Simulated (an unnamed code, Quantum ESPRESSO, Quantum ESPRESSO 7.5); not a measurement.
# Evanescent states of CaTiO3, cubic perovskite type, lattice constant set to 3.968 Å

Aim: how fast states decay in the gap of CaTiO3, cubic perovskite type, lattice constant set to 3.968 Å.

Main program and level: Quantum ESPRESSO 7.5; plane-wave DFT, PBE, GBRV ultrasoft pseudopotentials (cross-check by the unnamed code with PAW datasets).

## Step 1: Set-up

Symmetry: Pm-3m, No. 221, cubic system. The conventional cell has a = 3.968 Å, b = 3.968 Å, c = 3.968 Å, α = 90.00°, β = 90.00°, γ = 90.00°. Ca has 12 O at 2.81 Å nearest. Nearest to O lie 2 Ti at 1.98 Å and 4 Ca at 2.81 Å. Nearest to Ti lie 6 O at 1.98 Å. Farther neighbours and most contacts between anions are not listed.

## Step 2: Self-consistent run

pwcond needs a cell whose third axis lies along the current and stands perpendicular to the other two.

scf.in

```
&control
  prefix = 'scf'
  outdir = './out'
  pseudo_dir = './pseudo'
  calculation = 'scf'
  tprnfor = .true.
/
&system
  ibrav = 0
  nat = 5
  ntyp = 3
  ecutwfc = 40
  ecutrho = 200
  occupations = 'fixed'
  nbnd = 24
/
&electrons
  conv_thr = 1e-09
  mixing_beta = 0.6
  electron_maxstep = 120
/
ATOMIC_SPECIES
  Ca  40.0780  ca_pbe_v1.uspp.F.UPF
  O   15.9990  o_pbe_v1.2.uspp.F.UPF
  Ti  47.8670  ti_pbe_v1.4.uspp.F.UPF
CELL_PARAMETERS angstrom
  3.96800000000000 0.00000000000000 0.00000000000000
  0.00000000000000 3.96800000000000 0.00000000000000
  0.00000000000000 0.00000000000000 3.96800000000000
ATOMIC_POSITIONS crystal
  Ca  0.000000000000 0.000000000000 0.000000000000
  O   0.500000000000 0.500000000000 0.000000000000
  Ti  0.500000000000 0.500000000000 0.500000000000
  O   0.500000000000 0.000000000000 0.500000000000
  O   0.000000000000 0.500000000000 0.500000000000
K_POINTS automatic
  6 6 6 0 0 0
```

The run is started by

```bash
$ OMP_NUM_THREADS=1 mpirun -n 2 pw.x -nk 2 -in scf.in > scf.out
```

What it wrote:

```text
Program PWSCF v.7.5 starts
[citation notice left out]

     Parallel version (MPI & OpenMP), running on       2 processor cores
     Number of MPI processes:                 2
     Threads/MPI process:                     1

     MPI processes distributed on     1 nodes
[...]
Current dimensions of program PWSCF are:
     Max number of different atomic species (ntypx) = 10
     Max number of k-points (npk) =  40000
     Max angular momentum in pseudopotentials (lmaxx) =  4
     Message from routine setup:
     using ibrav=0 with symmetry is DISCOURAGED, use correct ibrav instead

     K-points division:     npool     =       2
     Subspace diagonalization in iterative solution of the eigenvalue problem:
     a serial algorithm will be used

     G-vector sticks info
     --------------------
     sticks:   dense  smooth     PW     G-vecs:    dense   smooth      PW
     Sum         885     717    221                20005    14363    2517

     Using Slab Decomposition

     bravais-lattice index     =            0
     lattice parameter (alat)  =       7.4984  a.u.
     unit-cell volume          =     421.6107 (a.u.)^3
     number of atoms/cell      =            5
     number of atomic types    =            3
     number of electrons       =        40.00
     number of Kohn-Sham states=           24
     kinetic-energy cutoff     =      40.0000  Ry
     charge density cutoff     =     200.0000  Ry
     scf convergence threshold =      1.0E-09
     mixing beta               =       0.6000
     number of iterations used =            8  plain     mixing
     Exchange-correlation=  SLA  PW   PBX  PBC
                           (   1   4   3   4   0   0   0)

     celldm(1)=   7.498433  celldm(2)=   0.000000  celldm(3)=   0.000000
     celldm(4)=   0.000000  celldm(5)=   0.000000  celldm(6)=   0.000000

     crystal axes: (cart. coord. in units of alat)
               a(1) = (   1.000000   0.000000   0.000000 )
               a(2) = (   0.000000   1.000000   0.000000 )
               a(3) = (   0.000000   0.000000   1.000000 )

     reciprocal axes: (cart. coord. in units 2 pi/alat)
               b(1) = (  1.000000  0.000000  0.000000 )
               b(2) = (  0.000000  1.000000  0.000000 )
               b(3) = (  0.000000  0.000000  1.000000 )

     PseudoPot. # 1 for Ca read from file:
     ./pseudo/ca_pbe_v1.uspp.F.UPF
     Pseudo is Ultrasoft + core correction, Zval = 10.0
     Generated by new atomic code, or converted to UPF format
     Using radial grid of  845 points,  6 beta functions with:
                l(1) =   0
                l(2) =   0
                l(3) =   1
                l(4) =   1
                l(5) =   2
                l(6) =   2
     Q(r) pseudized with  8 coefficients,  rinner =    1.500   1.500   1.500
                                                       1.500   1.500

     PseudoPot. # 2 for O  read from file:
     ./pseudo/o_pbe_v1.2.uspp.F.UPF
     Pseudo is Ultrasoft + core correction, Zval =  6.0
     Generated by new atomic code, or converted to UPF format
     Using radial grid of  737 points,  5 beta functions with:
                l(1) =   0
                l(2) =   0
                l(3) =   1
                l(4) =   1
                l(5) =   2
     Q(r) pseudized with  8 coefficients,  rinner =    0.900   0.900   0.900
                                                       0.900   0.900

     PseudoPot. # 3 for Ti read from file:
     ./pseudo/ti_pbe_v1.4.uspp.F.UPF
     Pseudo is Ultrasoft + core correction, Zval = 12.0
     Generated by new atomic code, or converted to UPF format
     Using radial grid of  851 points,  6 beta functions with:
                l(1) =   0
                l(2) =   0
                l(3) =   1
                l(4) =   1
                l(5) =   2
                l(6) =   2
     Q(r) pseudized with  6 coefficients,  rinner =    1.000   1.000   1.000
                                                       1.000   1.000

     atomic species   valence    mass     pseudopotential
     Ca               10.00    40.07800     Ca( 1.00)
     O                 6.00    15.99900     O ( 1.00)
     Ti               12.00    47.86700     Ti( 1.00)

     48 Sym. Ops., with inversion, found

   Cartesian axes

     site n.     atom                  positions (alat units)
         1        Ca     tau(   1) = (   0.0000000   0.0000000   0.0000000  )
         2        O      tau(   2) = (   0.5000000   0.5000000   0.0000000  )
         3        Ti     tau(   3) = (   0.5000000   0.5000000   0.5000000  )
         4        O      tau(   4) = (   0.5000000   0.0000000   0.5000000  )
         5        O      tau(   5) = (   0.0000000   0.5000000   0.5000000  )

     number of k points=    20
                       cart. coord. in units 2pi/alat
        k(    1) = (   0.0000000   0.0000000   0.0000000), wk =   0.0092593
        k(    2) = (   0.0000000   0.0000000   0.1666667), wk =   0.0555556
        k(    3) = (   0.0000000   0.0000000   0.3333333), wk =   0.0555556
        k(    4) = (   0.0000000   0.0000000  -0.5000000), wk =   0.0277778
        k(    5) = (   0.0000000   0.1666667   0.1666667), wk =   0.1111111
        k(    6) = (   0.0000000   0.1666667   0.3333333), wk =   0.2222222
        k(    7) = (   0.0000000   0.1666667  -0.5000000), wk =   0.1111111
        k(    8) = (   0.0000000   0.3333333   0.3333333), wk =   0.1111111
        k(    9) = (   0.0000000   0.3333333  -0.5000000), wk =   0.1111111
        k(   10) = (   0.0000000  -0.5000000  -0.5000000), wk =   0.0277778
[...]
k(   20) = (  -0.5000000  -0.5000000  -0.5000000), wk =   0.0092593

     Dense  grid:    20005 G-vectors     FFT dimensions: (  36,  36,  36)

     Smooth grid:    14363 G-vectors     FFT dimensions: (  32,  32,  32)

     Estimated max dynamical RAM per process >      55.04 MB

     Estimated total dynamical RAM >     105.20 MB

     Check: negative core charge=   -0.000005

     Initial potential from superposition of free atoms

     starting charge      38.9945, renormalised to      40.0000

     negative rho (up, down):  1.999E-03 0.000E+00
     Starting wfcs are   32 randomized atomic wfcs

     total cpu time spent up to now is        3.7 secs

     per-process dynamical memory:    47.9 Mb

     Self-consistent Calculation

     iteration #  1     ecut=    40.00 Ry     beta= 0.60
     Davidson diagonalization with overlap
     ethr =  1.00E-02,  avg # of iterations =  1.9

     negative rho (up, down):  2.218E-03 0.000E+00

     total cpu time spent up to now is        5.8 secs

     total energy              =    -291.37633027 Ry
     estimated scf accuracy    <       0.84316532 Ry

     iteration #  2     ecut=    40.00 Ry     beta= 0.60
[...]
negative rho (up, down):  1.758E-03 0.000E+00

[...]
total energy              =    -290.82819435 Ry
     estimated scf accuracy    <       5.47109792 Ry

     iteration #  3     ecut=    40.00 Ry     beta= 0.60
[...]
negative rho (up, down):  1.853E-03 0.000E+00

[...]
total energy              =    -291.75651821 Ry
     estimated scf accuracy    <       0.18717778 Ry

     iteration #  4     ecut=    40.00 Ry     beta= 0.60
[...]
negative rho (up, down):  1.924E-03 0.000E+00

[...]
total energy              =    -291.75264380 Ry
     estimated scf accuracy    <       0.05808784 Ry

     iteration #  5     ecut=    40.00 Ry     beta= 0.60
[...]
negative rho (up, down):  1.951E-03 0.000E+00

[...]
total energy              =    -291.76214149 Ry
     estimated scf accuracy    <       0.00040342 Ry

     iteration #  6     ecut=    40.00 Ry     beta= 0.60
[...]
negative rho (up, down):  1.959E-03 0.000E+00

[...]
total energy              =    -291.76240840 Ry
     estimated scf accuracy    <       0.00017587 Ry

     iteration #  7     ecut=    40.00 Ry     beta= 0.60
[...]
negative rho (up, down):  1.961E-03 0.000E+00

[...]
total energy              =    -291.76243585 Ry
     estimated scf accuracy    <       0.00000259 Ry

     iteration #  8     ecut=    40.00 Ry     beta= 0.60
[...]
negative rho (up, down):  1.961E-03 0.000E+00

[...]
total energy              =    -291.76243624 Ry
     estimated scf accuracy    <       0.00000940 Ry

     iteration #  9     ecut=    40.00 Ry     beta= 0.60
[...]
negative rho (up, down):  1.961E-03 0.000E+00

[...]
total energy              =    -291.76243741 Ry
     estimated scf accuracy    <       0.00000010 Ry

     iteration # 10     ecut=    40.00 Ry     beta= 0.60
[...]
negative rho (up, down):  1.961E-03 0.000E+00

[...]
total energy              =    -291.76243746 Ry
     estimated scf accuracy    <       0.00000010 Ry

     iteration # 11     ecut=    40.00 Ry     beta= 0.60
[...]
negative rho (up, down):  1.961E-03 0.000E+00

[...]
total energy              =    -291.76243747 Ry
     estimated scf accuracy    <          3.3E-09 Ry

     iteration # 12     ecut=    40.00 Ry     beta= 0.60
[...]
negative rho (up, down):  1.961E-03 0.000E+00

[...]
total energy              =    -291.76243747 Ry
     estimated scf accuracy    <          1.3E-09 Ry

     iteration # 13     ecut=    40.00 Ry     beta= 0.60
[...]
negative rho (up, down):  1.961E-03 0.000E+00

[...]
End of self-consistent calculation

          k = 0.0000 0.0000 0.0000 (  1791 PWs)   bands (ev):

   -48.3595 -31.3133 -24.5856 -24.5856 -24.5856 -12.2495 -12.2495 -12.2495
    -8.9626  -7.9634  -7.9634   5.3460   5.3460   5.3460   7.2567   7.2567
     7.2567   7.8392   7.8392   7.8392  10.0897  10.0897  10.0897  12.2776

          k = 0.0000 0.0000 0.1667 (  1811 PWs)   bands (ev):

   -48.3593 -31.3123 -24.5990 -24.5851 -24.5851 -12.2889 -12.2475 -12.2475
    -8.8364  -7.9556  -7.9098   5.0611   5.3714   5.3714   6.9298   6.9298
     7.0640   7.0951   7.7224   7.7224  10.1260  10.6105  10.6105  12.2821

          k = 0.0000 0.0000 0.3333 (  1783 PWs)   bands (ev):

   -48.3589 -31.3103 -24.6256 -24.5839 -24.5839 -12.3645 -12.2436 -12.2436
    -8.5798  -7.9400  -7.7974   4.4469   5.4738   5.4738   6.1035   6.3174
     6.3174   6.7237   7.6177   7.6177  10.2015  11.4571  11.4571  12.2876

          k = 0.0000 0.0000-0.5000 (  1800 PWs)   bands (ev):

   -48.3587 -31.3093 -24.6388 -24.5833 -24.5833 -12.4008 -12.2416 -12.2416
    -8.4502  -7.9322  -7.7366   4.1113   5.6234   5.6234   5.7496   5.9535
     5.9535   6.5706   7.5807   7.5807  10.2408  11.8400  11.8400  12.2896

          k = 0.0000 0.1667 0.1667 (  1807 PWs)   bands (ev):

   -48.3591 -31.3113 -24.5986 -24.5984 -24.5845 -12.2935 -12.2729 -12.2455
    -8.7195  -7.9272  -7.8794   4.9203   5.2199   5.3943   6.2419   6.7256
     7.0234   7.1517   7.4355   7.5043  10.5746  10.6891  10.8694  12.6129

          k = 0.0000 0.1667 0.3333 (  1807 PWs)   bands (ev):

   -48.3587 -31.3092 -24.6252 -24.5974 -24.5833 -12.3533 -12.2708 -12.2413
    -8.4880  -7.9027  -7.7724   4.4157   5.0486   5.4892   5.4953   6.2312
     6.4348   7.0964   7.3101   7.3706  10.6761  11.4655  11.5081  12.7228

[...]
highest occupied, lowest unoccupied level (ev):     8.3229   10.0897

!    total energy              =    -291.76243747 Ry
     estimated scf accuracy    <          5.8E-11 Ry

     The total energy is the sum of the following terms:
     one-electron contribution =     -98.83759560 Ry
     hartree contribution      =      68.02817065 Ry
     xc contribution           =     -51.82019122 Ry
     ewald contribution        =    -209.13282130 Ry

     convergence has been achieved in  13 iterations

     negative rho (up, down):  1.961E-03 0.000E+00

     Forces acting on atoms (cartesian axes, Ry/au):

     atom    1 type  1   force =     0.00000000    0.00000000    0.00000000
     atom    2 type  2   force =     0.00000000    0.00000000    0.00000000
     atom    3 type  3   force =     0.00000000    0.00000000    0.00000000
     atom    4 type  2   force =     0.00000000    0.00000000    0.00000000
     atom    5 type  2   force =     0.00000000    0.00000000    0.00000000

     Total force =     0.000000     Total SCF correction =     0.000000

[...]
=------------------------------------------------------------------------------=
   JOB DONE.
=------------------------------------------------------------------------------=
```

Run time: 31 s. Hardware: 2 MPI ranks of Arm Neoverse N1, shared host; peak memory 0.19 GiB; 41 s of CPU time.

Numbers from this step:

* free energy: -3969.6302 eV
* valence top, on the run's zero: 8.323 eV
* conduction bottom, on the run's zero: 10.09 eV
* gap by band count: 1.767 eV

The run needed 13 iterations to bring the estimated error under 1e-09 Ry.

(Continued in part 2 of 4.)

[Logs are printed without paths, hosts, clocks, repeated set-up lines and the standing remarks that a program may print on its own settings, such as how far it seeks lower states.]

[Hosts, paths, dates, database ids (printed as entryN), source tags and the programs' standing remarks are cut or masked in the printed files.]

[Maps of the electrostatic potential energy from the unnamed code leave out the sawtooth potential of an applied field or a dipole correction, so their vacuum need not be flat; planar profiles and work functions include it.]
